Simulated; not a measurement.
# Simulated STM of Mo(110)-(2x1)-Fe surface alloy, part 2 of 3

Aim: Tersoff-Hamann images and vacuum spectra of Mo(110)-(2x1)-Fe surface alloy.

Plane-wave DFT, PBEsol, built-in PAW (the session's first sound run).

So far, work function, upper face (eV): step 2 (relaxing the slab) 4.50.

### 3. Images and spectra

This step: plane-wave DFT, PBEsol, built-in PAW; Tersoff-Hamann images.

In the Tersoff-Hamann model the current follows the density of the states between the Fermi level and the bias, at the tip's place. That density is a faint tail, so the mesh is dense, empty bands are added and converged tightly, and narrow windows give the spectrum.

Contents of input.yaml:

```yaml
crystal:
  lattice:
    - [5.4559600438, 0.0, 0.0]
    - [0.909326674, 2.5719642299, 0.0]
    - [0.0, 0.0, 23.9821590822]
  atoms:
    - { symbol: Mo, position: [0.0, 0.0, 0.35443014] }
    - { symbol: Mo, position: [0.5, 0.0, 0.35443014] }
    - { symbol: Mo, position: [0.25, 0.5, 0.447306947] }
    - { symbol: Mo, position: [0.75, 0.5, 0.447306947] }
    - { symbol: Mo, position: [-0.0005210206, -0.009661227, 0.5395198305] }
    - { symbol: Mo, position: [0.5005210206, 0.009661227, 0.5395198305] }
    - { symbol: Mo, position: [0.25, 0.5, 0.6241903357] }
    - { symbol: Fe, position: [0.75, 0.5, 0.6208154421], spin: 3.0 }
magnetization:
  spin_polarized: true
kpoints:
  mp_grid: { grid: [12, 24, 1] }
hamiltonian:
  xc: pbesol
scf:
  occupations: { method: fermi_dirac, width: 0.05 }
  convergence: { dr2_threshold: 1.0e-09 }
  n_extra_bands: 18
efield:
  axis: 3
  dipole_correction: true
  ramp_position: 0.97
  ramp_width: 0.06
output:
  band_densities:
    - { e_range: [-0.3, 0] }
    - { e_range: [-1.0, 0] }
    - { e_range: [-2.0, 0] }
    - { e_range: [0, 0.3] }
    - { e_range: [0, 1.0] }
    - { e_range: [0, 2.0] }
    - { e_range: [-2.0, -1.8] }
    - { e_range: [-1.8, -1.6] }
    - { e_range: [-1.6, -1.4] }
    - { e_range: [-1.4, -1.2] }
    - { e_range: [-1.2, -1.0] }
    - { e_range: [-1.0, -0.8] }
    - { e_range: [-0.8, -0.6] }
    - { e_range: [-0.6, -0.4] }
    - { e_range: [-0.4, -0.2] }
    - { e_range: [-0.2, 0.0] }
    - { e_range: [0.0, 0.2] }
    - { e_range: [0.2, 0.4] }
    - { e_range: [0.4, 0.6] }
    - { e_range: [0.6, 0.8] }
    - { e_range: [0.8, 1.0] }
    - { e_range: [1.0, 1.2] }
    - { e_range: [1.2, 1.4] }
    - { e_range: [1.4, 1.6] }
    - { e_range: [1.6, 1.8] }
    - { e_range: [1.8, 2.0] }
  band_residual_tolerance: 0.0001
  dos: { projected: true, e_range: [-5, 4] }
  write_potential: true
  write_density: true
  volumetric_format: npy
```

The run is started by

```sh
dft run input.yaml --threads 4 --pin off --max-ram 6144MiB --backend cpu --events-out ev --progress --plain --runs-dir out
```

Numbers of over 12 decimals in the logs are rounded to 6 here.

Output:

```text
[...]
Crystal: 8 atoms, lattice volume = 336.530 Å³
Basis set: ecut = 420 eV, 6617 PW (Γ)
Bands: 75, of which v1, the nominal top of the filled ones, is band 57 counted from 1 (56 counted from 0)
Symmetry: 2 space group operations
k-points: 146 of 288
[...]
Starting moments: Σ|m| = 3 μB on 1 of 8 sites
[...]
SCF iter   1: F=—  HF=-38731.397919 eV  |F-HF|=—  |Δ(HF+E_count)|=         —  Δρ=3.36e-2 (↑3.31e-2 ↓3.36e-2)  dr2=4.37e1  dr2_m=1.41e-1  M=2.435 μB ∫|m|=2.824 μB  β_m=1.00  ethr=3.10e-3  p=-0.000 e·Å  D=-1.00e-6 V/Å  ΔV_dip=0.00 eV  dr2_dipole=2.29e0  V_vac-E_F(+/−)=6.32/6.32 eV  ⟨swp⟩=9.1  Hψ=105386  notcnv=0  defer=105
[...]
SCF iter  14: F=-38725.377020 eV  HF=-38725.377020 eV  |F-HF|=3.27e-10  |Δ(HF+E_count)|=   2.02e-9  Δρ=2.39e-7 (↑2.15e-7 ↓2.39e-7)  dr2=6.42e-10  dr2_m=5.03e-11  M=2.335 μB ∫|m|=3.005 μB  ethr=1.00e-12  p=0.024 e·Å  D=1.31e-2 V/Å  ΔV_dip=-0.31 eV  dr2_dipole=1.02e-13  V_vac-E_F(+/−)=4.49/4.80 eV  ⟨swp⟩=12.8  Hψ=101999  notcnv=0
SCF 1 converged in 14 iterations: F = -38725.377020 eV  dr2 = 6.42e-10
[...]
solved again in the potential of the output density, not every published eigenvalue holds within its bar: in spin ↑, 584 eigenvalues moved, the lowest at band 0; the one that moved furthest (k=12, band 0), published at -83.499 eV, moved by -0.00016 eV, against a bar of 0.00012 eV; in spin ↓, 584 eigenvalues moved, the lowest at band 0; the one that moved furthest (k=49, band 0), published at -80.723 eV, moved by -0.0 [...]
WARN: The input density's exchange-correlation potential varies sharply where the density is thin. Do not read a vacuum level from v_tot or v_xc, or from such a field of the output density. On a cell that repeats whose density bears no net charge and no dipole along the vacuum's axis use v_es (v_loc + v_h of the components); under efield.dipole_correction with no amplitude use v_es + v_field, which holds any external [...]
NSCF: frozen V_eff on 92 k-points
efield: sawtooth ramp at fractional position 0.9700 (kept from the solve that this one continues, or follows in the run), width 0.0600; the density the first Hamiltonian is built on has a dipole p = 0.024 e·Å; the dipole correction subtracts the counter field D = 1.31e-2 V/Å, which shifts the + side's vacuum level by -0.31 eV against the − side's; the planar-averaged density in the ramp window peaks in size at 4.6e-6 e/Å³
SCF converged after 14 iterations
Magnetization: 2.3350 μB (58.1675 up, 55.8325 down)
Absolute magnetization: 3.0220 μB (∫|ρ↑−ρ↓|, with the PAW one-centre terms)
[...]
Per-site moments (μB) at R_I (Å): [(-0.0057413, 1.125292), (-0.0057413, 1.125292), (0.022465, 1.116740), (-0.00914437, 1.123236), (-0.012234, 1.037440), (-0.012234, 1.037440), (-0.065647, 1.056667), (2.453882, 1.037440)]
Free energy (F): -38725.377020 eV
[...]
Internal energy: -38725.313921 eV  (E = F + TS)
E sigma→0 (E₀):  -38725.345470 eV
Entropy (-TS):   -0.063099 eV (-7.887 meV/atom)
Fermi energy:    4.562784 eV
Dipole field:    D = 0.013074 V/Å  (p = 0.024315 e·Å, saw-weighted, corrected)
Work function:   Φ+ = 4.4896 eV   Φ− = 4.8032 eV
[...]
--- Band table (eV; the first three rows and the last of 292) ---
  k-point 0 ↑: bands = [... 53 lower, 3.4488, 3.6961, 3.7425, 4.4792, 4.7778, 5.1365, 5.4264, 5.7034, ... 14 higher]
  k-point 1 ↑: bands = [... 53 lower, 3.3754, 3.6266, 3.7363, 4.4816, 4.6820, 5.0193, 5.4011, 5.5596, ... 14 higher]
  k-point 2 ↑: bands = [... 53 lower, 3.2621, 3.4666, 3.7118, 4.3628, 4.4613, 4.9153, 5.1605, 5.2696, ... 14 higher]
  k-point 145 ↓: bands = [... 53 lower, 3.9563, 3.9864, 4.0722, 4.7628, 4.7984, 5.1044, 5.1807, 5.6524, ... 14 higher]
--- Band densities, each state counted as filled ---
  window                                       electrons  max residual (eV)  cut levels
  e_range: [-0.3, 0]                 1.097222 + 1.152778             3.8e-6           0
  e_range: [-1, 0]                   3.704861 + 3.982639             3.8e-6           0
  e_range: [-2, 0]                   9.097222 + 9.145833             3.8e-6           0
  e_range: [0, 0.3]                  1.156250 + 1.319444             1.2e-5           0
  e_range: [0, 1]                    4.239583 + 5.211806             4.8e-5           0
  e_range: [0, 2]                  10.229167 + 12.000000             4.9e-5           0
  e_range: [-2, -1.8]                1.128472 + 0.954861             3.2e-6           0
  e_range: [-1.8, -1.6]              1.114583 + 1.225694             3.2e-6           0
  e_range: [-1.6, -1.4]              1.166667 + 0.968750             3.1e-6           0
  e_range: [-1.4, -1.2]              1.138889 + 0.961806             3.2e-6           0
  e_range: [-1.2, -1]                0.843750 + 1.052083             3.4e-6           0
  e_range: [-1, -0.8]                0.854167 + 0.875000             3.4e-6           0
  e_range: [-0.8, -0.6]              0.697917 + 0.819444             3.2e-6           0
  e_range: [-0.6, -0.4]              0.770833 + 0.815972             3.2e-6           0
  e_range: [-0.4, -0.2]              0.621528 + 0.687500             3.4e-6           0
  e_range: [-0.2, 0]                 0.760417 + 0.784722             3.8e-6           0
  e_range: [0, 0.2]                  0.732639 + 0.819444             1.2e-5           0
  e_range: [0.2, 0.4]                0.815972 + 1.000000             1.2e-5           0
  e_range: [0.4, 0.6]                0.850694 + 1.055556             3.5e-5           0
  e_range: [0.6, 0.8]                0.944444 + 1.100694             4.6e-5           0
  e_range: [0.8, 1]                  0.895833 + 1.236111             4.8e-5           0
  e_range: [1, 1.2]                  1.013889 + 1.364583             4.6e-5           0
  e_range: [1.2, 1.4]                1.121528 + 1.222222             3.5e-5           0
  e_range: [1.4, 1.6]                1.184028 + 1.420139             4.9e-5           0
  e_range: [1.6, 1.8]                1.364583 + 1.378472             4.4e-5           0
  e_range: [1.8, 2]                  1.305556 + 1.402778             4.6e-5           0
```

It took 7.1 min on 4 threads of Arm Neoverse V2, shared host; peak memory 4.3 GiB; 28 min of CPU time.

The column dr2 measures how far the density is from self-consistency, as an energy; F and HF (Harris–Foulkes) agree once it is small.

Numbers from this step:

```yaml
energy_at_zero_smearing: -38725.3455 eV
total_moment: 2.335 μB
site_moments: -0.005741, -0.005741, 0.02246, -0.009144, -0.01223, -0.01223, -0.06565, 2.454 μB
work_function_upper_face: 4.490 eV
work_function_lower_face: 4.803 eV
dipole_along_the_normal: 0.02432 e·Å
decay_constant_at_minus_0p3_v: 1.107 Å⁻¹
decay_constant_at_minus_1_v: 1.159 Å⁻¹
decay_constant_at_minus_2_v: 1.190 Å⁻¹
decay_constant_at_plus_0p3_v: 1.088 Å⁻¹
decay_constant_at_plus_1_v: 1.049 Å⁻¹
decay_constant_at_plus_2_v: 0.9962 Å⁻¹
step_between_the_vacuum_levels: -0.3136 eV
```

Tip height over the top atom over a1 and a2. Constant current at the density 1.190e-05 e/Å^3, sample bias +0.3 V.

Ten even steps from '_' (4.42 Å) to '@' (4.57 Å):
```
++**%%@@@@@@@@@@%%**++--::..______..::--
++**##@@@@@@@@@@%%**++--::..______..::--
++**##%%@@@@@@@@%%**++--::..______..::--
++**##%%@@@@@@@@%%**++--::..______..::--
++**##%%@@@@@@@@%%**++--::..______..::--
++**##%%@@@@@@@@%%**++--::..______..::--
++**##%%@@@@@@%%%%**++--::..______..::--
++**##%%@@@@@@%%%%**++--::..______..::--
++**##%%@@@@@@%%##**++--::..______..::--
++**##%%@@@@@@%%##**++--::..______..::--
++**##%%@@@@@@%%##**++--::..______..::--
++**%%%%@@@@@@%%##**++--::..______..::--
++**%%%%@@@@@@%%##**++--::..______..::--
++**%%@@@@@@@@%%##**++--::..______..::--
++**%%@@@@@@@@%%##**++--::..______..::--
++**%%@@@@@@@@%%##**++--::..______..::--
++**%%@@@@@@@@%%##**++--::..______..::--
++**%%@@@@@@@@@@##**++--::..______..::--
++**%%@@@@@@@@@@%%**++--::..______..::--
++**%%@@@@@@@@@@%%**++--::..______..::--
```
Columns: a1 from 0 to 0.95; rows upwards: a2 from 0 to 0.95.

Tip height over the top atom over a1 and a2. Constant current at the density 2.420e-03 e/Å^3, sample bias +2 V.

Values in Å, 12 rows by 16 columns, each cell a mean:
```
2.96 3.05 3.12 3.17 3.18 3.16 3.11 3.04 2.93 2.84 2.76 2.72 2.70 2.72 2.77 2.85
2.97 3.06 3.13 3.17 3.19 3.16 3.11 3.04 2.94 2.85 2.77 2.73 2.71 2.73 2.78 2.86
2.98 3.07 3.14 3.18 3.19 3.17 3.12 3.05 2.95 2.86 2.79 2.74 2.73 2.75 2.80 2.88
3.00 3.08 3.15 3.19 3.20 3.18 3.13 3.06 2.96 2.87 2.80 2.76 2.75 2.77 2.81 2.89
3.00 3.09 3.15 3.20 3.21 3.19 3.14 3.07 2.97 2.88 2.81 2.77 2.76 2.78 2.82 2.90
3.00 3.09 3.16 3.20 3.21 3.19 3.15 3.08 2.97 2.89 2.82 2.78 2.77 2.78 2.83 2.90
3.00 3.09 3.15 3.20 3.21 3.19 3.15 3.08 2.97 2.89 2.82 2.78 2.76 2.78 2.83 2.90
2.99 3.08 3.15 3.19 3.21 3.19 3.14 3.07 2.97 2.88 2.81 2.77 2.75 2.77 2.82 2.89
2.98 3.07 3.14 3.18 3.20 3.18 3.13 3.06 2.96 2.87 2.80 2.75 2.74 2.76 2.81 2.88
2.97 3.06 3.13 3.17 3.19 3.17 3.12 3.05 2.95 2.85 2.78 2.73 2.72 2.74 2.79 2.86
2.96 3.05 3.12 3.17 3.18 3.16 3.11 3.04 2.94 2.84 2.77 2.72 2.71 2.73 2.78 2.85
2.96 3.05 3.12 3.16 3.18 3.16 3.11 3.04 2.93 2.84 2.76 2.71 2.70 2.72 2.77 2.85
```
Columns: a1 from 0 to 0.95; rows upwards: a2 from 0 to 0.95.

Tip height over the top atom over a1 and a2. Constant current at the density 6.145e-04 e/Å^3, sample bias -1 V.

Values in Å, 12 rows by 16 columns, each cell a mean:
```
3.003 3.018 3.031 3.041 3.047 3.046 3.039 3.026 3.007 2.990 2.975 2.964 2.961 2.965 2.974 2.987
2.999 3.010 3.021 3.032 3.040 3.043 3.039 3.029 3.011 2.993 2.977 2.966 2.961 2.965 2.974 2.985
2.996 3.004 3.011 3.020 3.029 3.035 3.034 3.028 3.012 2.995 2.979 2.967 2.962 2.966 2.974 2.984
2.995 3.000 3.003 3.007 3.016 3.023 3.026 3.023 3.011 2.996 2.980 2.968 2.963 2.968 2.976 2.986
2.998 3.000 3.000 3.000 3.005 3.011 3.016 3.016 3.008 2.995 2.980 2.968 2.964 2.969 2.979 2.989
3.003 3.005 3.003 2.999 2.999 3.002 3.007 3.008 3.003 2.992 2.979 2.969 2.964 2.970 2.981 2.993
3.009 3.013 3.012 3.006 3.000 2.999 3.001 3.002 2.997 2.989 2.977 2.968 2.964 2.970 2.982 2.996
3.014 3.021 3.022 3.017 3.009 3.004 3.001 2.999 2.994 2.986 2.976 2.967 2.963 2.970 2.983 2.998
3.017 3.027 3.031 3.029 3.020 3.013 3.006 3.000 2.992 2.983 2.974 2.966 2.963 2.969 2.982 2.998
3.017 3.031 3.039 3.040 3.034 3.026 3.016 3.006 2.994 2.983 2.972 2.964 2.962 2.968 2.980 2.997
3.014 3.030 3.041 3.046 3.044 3.037 3.025 3.012 2.997 2.984 2.973 2.964 2.961 2.966 2.978 2.994
3.010 3.025 3.038 3.047 3.049 3.044 3.033 3.020 3.002 2.986 2.973 2.964 2.961 2.966 2.976 2.991
```
Columns: a1 from 0 to 0.95; rows upwards: a2 from 0 to 0.95.

Tip height over the top atom over a1 and a2. Constant current at the density 2.612e-05 e/Å^3, sample bias -2 V.

Ten even steps from '_' (4.478 Å) to '@' (4.521 Å):
```
++##%%@@@@@@@@@@%%##**==::..______..::==
++**%%@@@@@@@@@@%%##**==--..______..::==
++**##%%@@@@@@@@%%##**==--..______..::--
++**##%%%%@@@@@@%%##**==--..______..::--
++**####%%%%@@%%%%##**==--..______..::--
==****##%%%%%%%%####**==--..______..::--
==****####%%%%%%##**++==::..______..::--
==****############**++==::..______..::--
++****##########****++==::..______..::--
++****##########****++--::..______..::--
++****##########****++--::..______..::==
++**############****==--::..______..::==
++**##%%%%%%####****==--::..______..::==
**####%%%%%%%%##****==--::..______..--==
**##%%%%@@%%%%####**++--::..______..--==
**##%%@@@@@@%%%%##**++--::..______..--==
**##%%@@@@@@@@%%##**++--::..______..--==
**##%%@@@@@@@@@@%%**++==::..______..--==
**##%%@@@@@@@@@@%%##++==::..______..::==
**##%%@@@@@@@@@@%%##**==::..______..::==
```
Columns: a1 from 0 to 0.95; rows upwards: a2 from 0 to 0.95.

Density over a1 and a2. Constant height 4.5 Å over the top atom, sample bias +0.3 V, tip polarisation 0.4 along the up spin.

Values in units of 1e-5 e/Å³, 12 rows by 16 columns, each cell a mean:
```
1.1 1.2 1.2 1.2 1.3 1.2 1.2 1.2 1.1 1.0 1.0 0.9 0.9 0.9 1.0 1.0
1.1 1.1 1.2 1.2 1.3 1.2 1.2 1.2 1.1 1.0 1.0 0.9 0.9 0.9 1.0 1.0
1.1 1.1 1.2 1.2 1.3 1.2 1.2 1.2 1.1 1.0 1.0 0.9 0.9 0.9 1.0 1.0
1.1 1.1 1.2 1.2 1.2 1.2 1.2 1.1 1.1 1.0 1.0 0.9 0.9 0.9 1.0 1.0
1.1 1.1 1.2 1.2 1.2 1.2 1.2 1.1 1.1 1.0 1.0 0.9 0.9 0.9 1.0 1.0
1.1 1.1 1.2 1.2 1.2 1.2 1.2 1.1 1.1 1.0 1.0 0.9 0.9 0.9 1.0 1.0
1.1 1.2 1.2 1.2 1.2 1.2 1.2 1.1 1.1 1.0 1.0 0.9 0.9 0.9 1.0 1.0
1.1 1.2 1.2 1.2 1.2 1.2 1.2 1.1 1.1 1.0 1.0 0.9 0.9 0.9 1.0 1.0
1.1 1.2 1.2 1.2 1.2 1.2 1.2 1.1 1.1 1.0 1.0 0.9 0.9 0.9 1.0 1.0
1.1 1.2 1.2 1.2 1.3 1.2 1.2 1.1 1.1 1.0 1.0 0.9 0.9 0.9 1.0 1.0
1.1 1.2 1.2 1.3 1.3 1.2 1.2 1.1 1.1 1.0 1.0 0.9 0.9 0.9 1.0 1.0
1.1 1.2 1.2 1.3 1.3 1.2 1.2 1.1 1.1 1.0 1.0 0.9 0.9 0.9 1.0 1.0
```
Columns: a1 from 0 to 0.95; rows upwards: a2 from 0 to 0.95.

Table of local density of states 4 A over the top atom by energy, zero at the Fermi level; values in e/(Å³ eV):

| energy (eV) | mean over the cell | over Fe (atom 8) | over Mo (atom 7) |
| --- | --- | --- | --- |
| -1.90 | 8.4e-6 | 8.0e-6 | 8.1e-6 |
| -1.70 | 1.1e-5 | 8.6e-6 | 1.3e-5 |
| -1.50 | 1.7e-5 | 1.5e-5 | 1.9e-5 |
| -1.30 | 3.2e-5 | 2.7e-5 | 3.5e-5 |
| -1.10 | 5.4e-5 | 4.7e-5 | 5.9e-5 |
| -0.90 | 3.8e-5 | 2.9e-5 | 4.6e-5 |
| -0.70 | 2.7e-5 | 2.3e-5 | 2.8e-5 |
| -0.50 | 5.8e-5 | 6.9e-5 | 4.3e-5 |
| -0.30 | 6.9e-5 | 6.9e-5 | 6.6e-5 |
| -0.10 | 1.2e-4 | 1.1e-4 | 1.3e-4 |
| 0.10 | 1.0e-4 | 8.9e-5 | 1.2e-4 |
| 0.30 | 1.1e-4 | 8.9e-5 | 1.4e-4 |
| 0.50 | 1.3e-4 | 9.4e-5 | 1.6e-4 |
| 0.70 | 1.4e-4 | 1.2e-4 | 1.7e-4 |
| 0.90 | 2.4e-4 | 1.6e-4 | 3.2e-4 |
| 1.10 | 2.3e-4 | 1.6e-4 | 3.0e-4 |
| 1.30 | 2.1e-4 | 1.2e-4 | 3.2e-4 |
| 1.50 | 1.9e-4 | 1.1e-4 | 2.9e-4 |
| 1.70 | 1.7e-4 | 9.8e-5 | 2.6e-4 |
| 1.90 | 1.6e-4 | 9.4e-5 | 2.5e-4 |

Table of spin polarisation of the vacuum states at 4 A by energy, zero at the Fermi level:

| energy (eV) | mean over the cell | over Fe (atom 8) | over Mo (atom 7) |
| --- | --- | --- | --- |
| -1.90 | 0.128 | 0.336 | -0.0828 |
| -1.70 | -0.0401 | 0.138 | -0.145 |
| -1.50 | 0.0735 | 0.197 | -0.0474 |
| -1.30 | 0.103 | 0.186 | 0.0380 |
| -1.10 | -0.202 | -0.176 | -0.185 |
| -0.90 | -0.244 | -0.164 | -0.229 |
| -0.70 | -0.602 | -0.522 | -0.598 |
| -0.50 | 0.0261 | 0.286 | -0.309 |
| -0.30 | 0.134 | 0.301 | -0.00111 |
| -0.10 | -0.182 | -0.0723 | -0.272 |
| 0.10 | -0.177 | -0.117 | -0.222 |
| 0.30 | -0.163 | -0.164 | -0.172 |
| 0.50 | -0.115 | -0.148 | -0.111 |
| 0.70 | -0.0745 | -0.209 | 0.00232 |
| 0.90 | 0.0337 | -0.140 | 0.112 |
| 1.10 | -0.0332 | -0.180 | 0.0377 |
| 1.30 | 0.110 | 0.0138 | 0.141 |
| 1.50 | 0.104 | 0.0955 | 0.0848 |
| 1.70 | 0.206 | 0.169 | 0.197 |
| 1.90 | 0.0130 | 0.0433 | 0.00454 |

States from 0 to 2 eV. Planar mean of the window's density against height over the top atom:

| height over the top atom (Å) | planar mean of the window's density (e/Å³) |
| --- | --- |
| 1.50 | 0.0381 |
| 1.75 | 0.0253 |
| 2.00 | 0.0163 |
| 2.25 | 0.0103 |
| 2.50 | 0.00641 |
| 2.75 | 0.00395 |
| 3.00 | 0.00242 |
| 3.25 | 0.00148 |
| 3.50 | 9.0e-4 |
| 3.75 | 5.5e-4 |
| 4.00 | 3.3e-4 |
| 4.25 | 2.0e-4 |
| 4.50 | 1.2e-4 |
| 4.75 | 7.4e-5 |
| 5.00 | 4.5e-5 |
| 5.25 | 2.7e-5 |
| 5.50 | 1.6e-5 |
| 5.75 | 9.9e-6 |
| 6.00 | 6.0e-6 |
| 6.25 | 3.6e-6 |
| 6.50 | 2.2e-6 |
| 6.75 | 1.4e-6 |
| 7.00 | 8.3e-7 |
| 7.25 | 5.1e-7 |

Projected DOS per atom over height of the atomic layer and energy from the Fermi level. Layers: Mo2 Mo2 Mo2 FeMo from below.

Ten even steps from '_' (0.41 states/eV) to '@' (1.93 states/eV), each cell a mean:
```
%%%%%%++
@@##%%**
**##**##
**++++##
++----##
**--::**
++....++
==____++
++____##
==....%%
%%::::%%
%%--==##
**====@@
**++==@@
**++--%%
**%%****
--##%%**
==++++==
**##++==
..++**..
__**##..
__**##__
```
Columns: height of the atomic layer (Å) from 8.5 to 14.9 (not evenly spaced); rows upwards: energy from the Fermi level (eV) from -4.97 to 2.1.

Site moment by atom:

| atom | site moment (μB) |
| --- | --- |
| Mo1 | -0.01 |
| Mo2 | -0.01 |
| Mo3 | 0.02 |
| Mo4 | -0.01 |
| Mo5 | -0.01 |
| Mo6 | -0.01 |
| Mo7 | -0.07 |
| Fe8 | 2.45 |

Spin density in the ca plane at fractional y = 0.500, with atoms of Mo and Fe within 0.2 Å of it.

Ten even steps from '0' (-0.1 e/Å³) to '9' (4.8 e/Å³), each cell a mean:
```
00000000000000000000000000000000000000000000
00000000000000000000000000000000000000000000
00000000000000000000000034200000000000000000
00000000000000000000000169300000000000000000
00000000000000000000000034200000000000000000
00000000000000000000000000000000000000000000
00000000000000000000000000000000000000000000
00000000000000000000000000000000000000000000
00000000000000000000000000000000000000000000
00000000000000000000000000000000000000000000
00000000000000000000000000000000000000000000
00000000000000000000000000000000000000000000
00000000000000000000000000000000000000000000
00000000000000000000000000000000000000000000
00000000000000000000000000000000000000000000
```
Columns run along c (16.0 Å, from fractional 0.25 to 0.91 of the cell), rows up along a (5.5 Å). Atoms in or near the plane, at fractional coordinates: Mo at (0.45, 0.25), Mo at (0.45, 0.75), Mo at (0.62, 0.25), Fe at (0.62, 0.75).

[end of part 2 of 3]

[Logs are printed without paths, hosts, clocks, repeated set-up lines and the standing remarks that a program may print on its own settings, such as how far it seeks lower states.]

[Hosts, paths, dates, database ids (printed as entryN), source tags and the programs' standing remarks are cut or masked in the printed files.]
